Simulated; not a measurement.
The crystal is SnS (puckered layers in the stacking of the orthorhombic crystal).

The cell holds 12 atoms: 6 Sn and 6 S. Its edges and angles: a = 4.264 Å, b = 4.019 Å, c = 51.300 Å, α = 90.0°, β = 90.0°, γ = 90.0°. Regions: layer 1, 4 atoms (2 Sn and 2 S); layer 2, 4 atoms (2 Sn and 2 S); layer 3, 4 atoms (2 Sn and 2 S). Vacuum lies along c.

```xyz
12
Lattice="4.2640 0.0000 0.0000 0.0000 4.0191 0.0000 0.0000 0.0000 51.3000" Properties=species:S:1:pos:R:3
Sn    0.4433    1.0048   18.6330
Sn    2.5985    3.0143   21.5427
S     2.2359    3.0143   18.9477
S     0.1067    1.0048   21.2208
Sn    3.8127    3.0143   27.1131
Sn    1.6807    1.0048   24.1869
S     2.0598    1.0048   26.7959
S     4.1918    3.0143   24.5041
Sn    0.4665    1.0048   29.7573
Sn    2.5753    3.0143   32.6670
S     2.2387    3.0143   30.0792
S     0.1039    1.0048   32.3523
```

The structure was relaxed with PBE-D3(BJ). The runs that relaxed it are not among those shown. PAW set soft_2, made with PBE.

Gaps computed with an electronic-structure code without a self-energy: PBE 0.92 eV.

**Question.** What gap should G0W0 on PBE give (6×6×1 mesh, 1704 empty bands, screening to 90 eV, default PAW files)?

About 1.31 eV: on its mesh the run moves the gap from 0.97 eV by +0.39 eV, and the mesh misses the edges by 0.05 eV. Bands and cutoff are finite, so the gap is not at the basis limit. The miss can reach some tenths of an eV and take either sign; the mesh is an error of its own. The mesh in the plane is coarse for a sheet; gap and any exciton binding can still move on denser ones. The many-body steps are scalar-relativistic: spin-orbit coupling is not in them.

What the underlying runs cost (PBE, SnS, 12 atoms, cutoff 420 eV), all on 1 × NVIDIA H100 80GB HBM3 (shared by up to 6 runs) with 3 threads of AMD EPYC 7R13 (Zen 3), shared host:

| run | k-mesh | empty bands | screening cutoff | frequencies | wall time |
| --- | --- | --- | --- | --- | --- |
| SCF and bands | 4×6×1 | – | – | – | 11 s |
| G0W0 | 6×6×1 | 1704 | 90 eV | contour deformation | 13 min |

[Paths, hosts, dates, memory and timing lines, banners, echoed tables and standing remarks are left out of the program output.]

[Logs are printed without paths, hosts, clocks, repeated set-up lines and the standing remarks that a program may print on its own settings, such as how far it seeks lower states.]

[Runs of the session that timed out or met a known fault of the program may be left out.]

[Cells called generated may have been cut or substituted from an entry of the Crystallography Open Database or the Materials Project.]

[Hosts, paths, dates, database ids (printed as entryN), source tags and the programs' standing remarks are cut or masked in the printed files.]
